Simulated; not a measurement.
# From PBE to G0W0: Zn3Sb4O6F6 (I-43m)

Aim: the quasiparticle gap of Zn3Sb4O6F6 (I-43m), starting from PBE.

Main program and level: unnamed code; PBE, then G0W0 on it, plane waves, PAW.

**1. The starting structure**

The structure is cubic, space group I-43m (No. 217). Conventional cell: a = 8.129 Å, b = 8.129 Å, c = 8.129 Å, α = 90.00°, β = 90.00°, γ = 90.00°. Nearest to Zn lie 2 O at 2.03 Å and 4 F at 2.03 Å. Sb has 3 O at 1.98 Å nearest. O has 2 Sb at 1.98 Å and 1 Zn at 2.03 Å nearest. Nearest to F lie 2 Zn at 2.03 Å. Farther neighbours and most contacts between anions are not listed.

The start is a cell from the Crystallography Open Database. Spin-orbit coupling is left out unless a step names it.

**2. Relaxation**

The structure is relaxed first.

This step: DFT, PBE, plane waves, PAW; PAW set soft_1.

input.yaml reads:

```yaml
crystal:
  lattice:
    - [-4.06455, 4.06455, 4.06455]
    - [4.06455, -4.06455, 4.06455]
    - [4.06455, 4.06455, -4.06455]
  atoms:
    - { symbol: Zn, position: [0.0, 0.5, 0.5] }
    - { symbol: Zn, position: [0.5, 0.0, 0.5] }
    - { symbol: Zn, position: [0.5, 0.5, 0.0] }
    - { symbol: Sb, position: [0.32078, 0.0, 0.0] }
    - { symbol: Sb, position: [0.0, 0.0, 0.32078] }
    - { symbol: Sb, position: [0.0, 0.32078, 0.0] }
    - { symbol: Sb, position: [0.67922, 0.67922, 0.67922] }
    - { symbol: O, position: [0.0, 0.7496, 0.7496] }
    - { symbol: O, position: [0.2504, 0.0, 0.2504] }
    - { symbol: O, position: [0.0, 0.2504, 0.2504] }
    - { symbol: O, position: [0.7496, 0.0, 0.7496] }
    - { symbol: O, position: [0.2504, 0.2504, 0.0] }
    - { symbol: O, position: [0.7496, 0.7496, 0.0] }
    - { symbol: F, position: [0.25, 0.75, 0.5] }
    - { symbol: F, position: [0.75, 0.25, 0.5] }
    - { symbol: F, position: [0.5, 0.25, 0.75] }
    - { symbol: F, position: [0.5, 0.75, 0.25] }
    - { symbol: F, position: [0.75, 0.5, 0.25] }
    - { symbol: F, position: [0.25, 0.5, 0.75] }
kpoints:
  mp_grid: { grid: [4, 4, 4] }
hamiltonian:
  xc: pbe
  pseudopotentials: { kind: paw, paw: { folder: soft_1 } }
scf:
  occupations: { method: fermi_dirac, width: 0.02 }
relax:
  f_tol: 0.02
  max_steps: 60
```

The run is started by

```
$ dft run input.yaml --threads 2 --pin off --max-ram 92160MiB --backend cuda --events-out ev --progress --plain --runs-dir out --devices 1 --max-vram 13GiB
```

Numbers of over 12 decimals in the logs are rounded to 6 here.

Log:

```text
GPUs: using 1 of 1 available (devices: 1).
Engine: dft, x86_64-unknown-linux-gnu
Pseudopotentials: kind: paw
Pseudopotential: Zn, paw, valence charge 12, recommended cutoff 420 eV (normal), soft_1/Zn.paw
Pseudopotential: Sb, paw, valence charge 15, recommended cutoff 420 eV (normal), soft_1/Sb.paw
Pseudopotential: O, paw, valence charge 6, recommended cutoff 420 eV (normal), soft_1/O.paw
Pseudopotential: F, paw, valence charge 7, recommended cutoff 420 eV (normal), soft_1/F.paw
Functional definition: PBE
  parameter kappa = 0.804
  parameter beta = 0.066725
  exchange = pbe_x(kappa = kappa, mu = beta*pi^2/3)
  correlation = pbe_c(beta = beta)
device memory: the entry about to start is reckoned to put 3.5 GiB on a device that reports 51.9 GiB free (of which the cap on the GPU budget leaves the run 13.0 GiB)
GPU FFT provider: cuFFT
GPU libraries: cuBLAS 13.8.2, cuFFT 12.4.0, cuSOLVER 12.3.4
Crystal: 19 atoms, lattice volume = 268.595 Å³
Basis set: ecut = 420 eV, 5281 PW (Γ), exchange–correlation on 96×96×96 points (8 copies of the dense FFT grid, shifted against one another)
Bands: 106, of which v1, the nominal top of the filled ones, is band 87 counted from 1 (86 counted from 0)
Symmetry: 24 space group operations
Space group: I-43m (ITA 217), of the structure as read, at distance tolerance 6.5e-5 Å
k-points: 8 of 64 (time reversal used)
Non-local potential: Zn, projectors of the file, l = 0: 2, l = 1: 2, l = 2: 3, l = 3: 1
Non-local potential: Sb, projectors of the file, l = 0: 2, l = 1: 2, l = 2: 2, l = 3: 1
Non-local potential: O, projectors of the file, l = 0: 2, l = 1: 2, l = 2: 1
Non-local potential: F, projectors of the file, l = 0: 2, l = 1: 2, l = 2: 1
PAW form: soft (Blöchl's): semilocal exchange-correlation on the pseudo side does not see the compensation charge
PAW one-centre angular grid: Zn, 590 points (default); XC on 64 Gauss nodes
PAW one-centre angular grid: Sb, 590 points (default); XC on 64 Gauss nodes
PAW one-centre angular grid: O, 110 points (default); XC on 64 Gauss nodes
PAW one-centre angular grid: F, 110 points (default); XC on 64 Gauss nodes
Initial density: superposition of atomic densities (chi_scale 0.1, normalization cell, long waves kept (reshape's long-wave potential 0.32 eV rms))
Initial wavefunctions: pseudopotential atomic-orbital guess
GPU buffer pool allocated for 110592 grid points (all kernels)
GPU transforms: local potential and band sums: pruned to the plane-wave sphere, on 48×48×48
Functional: x = pbe(κ = 0.804, μ = 0.219515), c = pbe(β = 0.066725)
SCF iter   1: F=—  HF=-44169.725538 eV  |F-HF|=—  |Δ(HF+E_count)|=         —  Δρ=1.77e-1  dr2=7.38e1  ethr=3.10e-3  ⟨swp⟩=5.6  Hψ=3439  notcnv=0  defer=21
preconditioner: auto → Resta (q_TF=auto, 2.538 Å⁻¹)  ε∞=4.8  [insulator: Δε(μ)=0.894 eV  Ē_g=13.370 eV  σ=0.020 eV  W_gap=1.00  n_scr=78 (ndim 8)  ℏωp=26.2 eV  f_vac=0.029  D(μ)=0.00/eV (n_scr^D=0)  ε∞_Penn≈4.8]
SCF iter   2: F=—  HF=-44154.417401 eV  |F-HF|=—  |Δ(HF+E_count)|=    1.53e1  Δρ=7.27e-2  dr2=7.49e0  ethr=3.10e-3  ⟨swp⟩=4.0  Hψ=2063  notcnv=0  defer=101
SCF iter   3: F=—  HF=-44152.522802 eV  |F-HF|=—  |Δ(HF+E_count)|=    1.89e0  Δρ=2.61e-2  dr2=1.70e0  ethr=3.10e-3  ⟨swp⟩=2.0  Hψ=1563  notcnv=0  defer=101
SCF iter   4: F=—  HF=-44152.124660 eV  |F-HF|=—  |Δ(HF+E_count)|=   3.98e-1  Δρ=8.13e-3  dr2=2.12e-1  ethr=9.80e-4  ⟨swp⟩=3.0  Hψ=1461  notcnv=0  defer=98
SCF iter   5: F=—  HF=-44152.126196 eV  |F-HF|=—  |Δ(HF+E_count)|=   1.54e-3  Δρ=4.84e-3  dr2=3.72e-2  ethr=1.22e-4  ⟨swp⟩=3.0  Hψ=1270  notcnv=0  defer=98
SCF iter   6: F=—  HF=-44152.104291 eV  |F-HF|=—  |Δ(HF+E_count)|=   2.19e-2  Δρ=2.12e-3  dr2=7.48e-3  ethr=2.14e-5  ⟨swp⟩=2.0  Hψ=1445  notcnv=0  defer=98
SCF iter   7: F=—  HF=-44152.103630 eV  |F-HF|=—  |Δ(HF+E_count)|=   6.61e-4  Δρ=4.57e-4  dr2=5.08e-4  ethr=4.30e-6  ⟨swp⟩=2.0  Hψ=1237  notcnv=0  defer=98
SCF iter   8: F=—  HF=-44152.104150 eV  |F-HF|=—  |Δ(HF+E_count)|=   5.20e-4  Δρ=1.77e-4  dr2=8.19e-5  ethr=2.92e-7  ⟨swp⟩=2.0  Hψ=1286  notcnv=0  defer=98
SCF iter   9: F=—  HF=-44152.104176 eV  |F-HF|=—  |Δ(HF+E_count)|=   2.60e-5  Δρ=7.60e-5  dr2=1.01e-5  ethr=4.71e-8  ⟨swp⟩=2.0  Hψ=1285  notcnv=0  defer=98
SCF iter  10: F=-44152.104177 eV  HF=-44152.104177 eV  |F-HF|=3.29e-7  |Δ(HF+E_count)|=   5.33e-7  Δρ=2.43e-5  dr2=1.11e-6  ethr=5.75e-9  ⟨swp⟩=4.0  Hψ=2760  notcnv=0
SCF 1 converged in 10 iterations: F = -44152.104177 eV  dr2 = 1.11e-6
  greatest PAW one-centre occupation: 0.997 electrons in one spin orbital (limit 2), on the Sb atom at site 6 (counted from 0), in its partial waves of l = 2
relax step   1: F+E_penalty+E_count = -44152.10417690 eV  Δ(F+E_penalty+E_count) = +0.000e0 eV  max|allowed force component| = 6.056e-1 eV/Å  Δτ_max = 0.0000 Å  (10 SCF iters, dr2 threshold 1.00e-5 eV, accepted)
[...]
relax step   2: F+E_penalty+E_count = -44152.18013320 eV  Δ(F+E_penalty+E_count) = -7.596e-2 eV  max|allowed force component| = 1.844e-1 eV/Å  Δτ_max = 0.0441 Å  (6 SCF iters, dr2 threshold 2.29e-5 eV, accepted)
[...]
relax step   3: F+E_penalty+E_count = -44152.18579352 eV  Δ(F+E_penalty+E_count) = -5.660e-3 eV  max|allowed force component| = 8.846e-2 eV/Å  Δτ_max = 0.0053 Å  (5 SCF iters, dr2 threshold 2.12e-6 eV, accepted)
[...]
relax step   4: F+E_penalty+E_count = -44152.18713398 eV  Δ(F+E_penalty+E_count) = -1.340e-3 eV  max|allowed force component| = 1.217e-3 eV/Å  Δτ_max = 0.0050 Å  (4 SCF iters, dr2 threshold 7.25e-7 eV, accepted)
[...]
relax step   5: F+E_penalty+E_count = -44152.18713407 eV  Δ(F+E_penalty+E_count) = -9.811e-8 eV  max|allowed force component| = 1.285e-3 eV/Å  Δτ_max = 0.0000 Å  (3 SCF iters, accepted)
SCF converged after 3 iterations
Free energy (F): -44152.187134 eV
Harris-Foulkes:  -44152.187134 eV  (|F-HF|=1.01e-8)
Internal energy: -44152.187134 eV  (E = F + TS)
E sigma→0 (E₀):  -44152.187134 eV
Fermi energy:    7.717881 eV
--- Per-component energies (eV) ---
  E_band       = -859.371038
  E_kinetic    = 3287.750576
  E_local      = -18301.201450  (includes V_loc(G=0)·N_el)
  E_nonlocal   = 4882.764162
  E_hartree    = 7158.089124
  E_xc         = -1520.458091
  E_vxc        = -1653.819558  (∫ρ·V_xc dr)
  E_paw        = -26080.113756  (= ΣΔE_a)
  E_vpaw       = -3391.059530  (= ΣTr[D̂ρ^β])
  E_aug_tail   = 0.008719  (compensation charges beyond the density's cutoff)
  E_ewald      = -13579.026419
  E_smearing   = -0.000000  (= −TS)
  E_closure    = 0.000000  (closes the sum)
  Σ components = -44152.187134   (vs F -44152.187134, Δ=0.00e0)
--- Forces (eV/Å), atoms counted from 1 ---
  atom   1  Zn    -0.00000000    -0.00000000    -0.00000000
  atom   2  Zn    -0.00000000    -0.00000000     0.00000000
  atom   3  Zn    -0.00000000    -0.00000000    -0.00000000
  atom   4  Sb    -0.00128481     0.00128481     0.00128481
  atom   5  Sb     0.00128481     0.00128481    -0.00128481
  atom   6  Sb     0.00128481    -0.00128481     0.00128481
  atom   7  Sb    -0.00128481    -0.00128481    -0.00128481
  atom   8  O     -0.00010093    -0.00000000    -0.00000000
  atom   9  O      0.00000000     0.00010093     0.00000000
  atom  10  O      0.00010093     0.00000000    -0.00000000
  atom  11  O      0.00000000    -0.00010093    -0.00000000
  atom  12  O      0.00000000     0.00000000     0.00010093
  atom  13  O     -0.00000000    -0.00000000    -0.00010093
  atom  14  F     -0.00000000     0.00000000    -0.00000000
  atom  15  F      0.00000000     0.00000000     0.00000000
  atom  16  F      0.00000000    -0.00000000     0.00000000
  atom  17  F      0.00000000    -0.00000000     0.00000000
  atom  18  F      0.00000000     0.00000000    -0.00000000
  atom  19  F      0.00000000     0.00000000    -0.00000000
  max |Σ_I F_I| component: 2.59e-17 eV/Å
--- Relaxed structure (5 steps of the walk, 5 accepted, 0 SCFs on fresh bases) ---
  F+E_penalty+E_count = -44152.18713407 eV   max|allowed force component| = 1.285e-3 eV/Å
  atoms:
    - { symbol: Zn, position: [0, 0.5, 0.5] }
    - { symbol: Zn, position: [0.5, 0, 0.5] }
    - { symbol: Zn, position: [0.5, 0.5, -1.347768912835024e-19] }
    - { symbol: Sb, position: [0.326342, 0.0, 0.0] }
    - { symbol: Sb, position: [0.0, 0.0, 0.326342] }
    - { symbol: Sb, position: [0.0, 0.326342, 0.0] }
    - { symbol: Sb, position: [0.673658, 0.673658, 0.673658] }
    - { symbol: O, position: [0, 0.748818, 0.748818] }
    - { symbol: O, position: [0.251182, 0, 0.251182] }
    - { symbol: O, position: [0, 0.251182, 0.251182] }
    - { symbol: O, position: [0.748818, 0, 0.748818] }
    - { symbol: O, position: [0.251182, 0.251182, -1.3477689128350228e-19] }
    - { symbol: O, position: [0.748818, 0.748818, -1.3477689128350274e-19] }
    - { symbol: F, position: [0.250000, 0.750000, 0.500000] }
    - { symbol: F, position: [0.750000, 0.250000, 0.500000] }
    - { symbol: F, position: [0.5, 0.250000, 0.75] }
    - { symbol: F, position: [0.5, 0.75, 0.250000] }
    - { symbol: F, position: [0.75, 0.5, 0.250000] }
    - { symbol: F, position: [0.250000, 0.5, 0.75] }
```

Run time: 9.3 s. Hardware: 1 × NVIDIA H100 80GB HBM3 (shared by 6 runs) with 2 threads of AMD EPYC 7R13 (Zen 3), shared host; peak memory 0.98 GiB.

The steps of the relaxation:

| step | energy less that of the first step (eV) | largest force component (eV/Å) |
| --- | --- | --- |
| 1 | 0.0000 | 0.6056 |
| 2 | -0.0760 | 0.1844 |
| 3 | -0.0816 | 0.0885 |
| 4 | -0.0830 | 0.0012 |
| 5 | -0.0830 | 0.0013 |

Forces are held to the 24 operations that the run works with; a distortion that breaks them can't arise in this run.

The atoms that moved most (Å):

| atom | dx | dy | dz | length |
| --- | --- | --- | --- | --- |
| Sb4 | -0.023 | 0.023 | 0.023 | 0.039 |
| Sb5 | 0.023 | 0.023 | -0.023 | 0.039 |
| Sb6 | 0.023 | -0.023 | 0.023 | 0.039 |
| Sb7 | -0.023 | -0.023 | -0.023 | 0.039 |
| O8 | -0.006 | 0.000 | 0.000 | 0.006 |
| O11 | 0.000 | -0.006 | 0.000 | 0.006 |
| O12 | 0.000 | 0.000 | 0.006 | 0.006 |
| O10 | 0.006 | 0.000 | 0.000 | 0.006 |

(Part 1 of 3 ends here.)

[Paths, hosts, dates, memory and timing lines, banners, echoed tables and standing remarks are left out of the program output.]

[Logs are printed without paths, hosts, clocks, repeated set-up lines and the standing remarks that a program may print on its own settings, such as how far it seeks lower states.]

[Runs of the session that timed out or met a known fault of the program may be left out.]

[Cells called generated may have been cut or substituted from an entry of the Crystallography Open Database or the Materials Project.]

[Hosts, paths, dates, database ids (printed as entryN), source tags and the programs' standing remarks are cut or masked in the printed files.]

[Where an RPA ε∞ is given, it is that of the G0W0 mesh and is not shown converged in it. Names of k-points follow the symmetry that the program found, which can be lower than the space group named. Band edges on a path are those of the sampled points; other points can move an edge, and change direct to indirect where valleys lie close.]

[Hybrid gaps are those of their k-mesh and are not shown converged in it.]
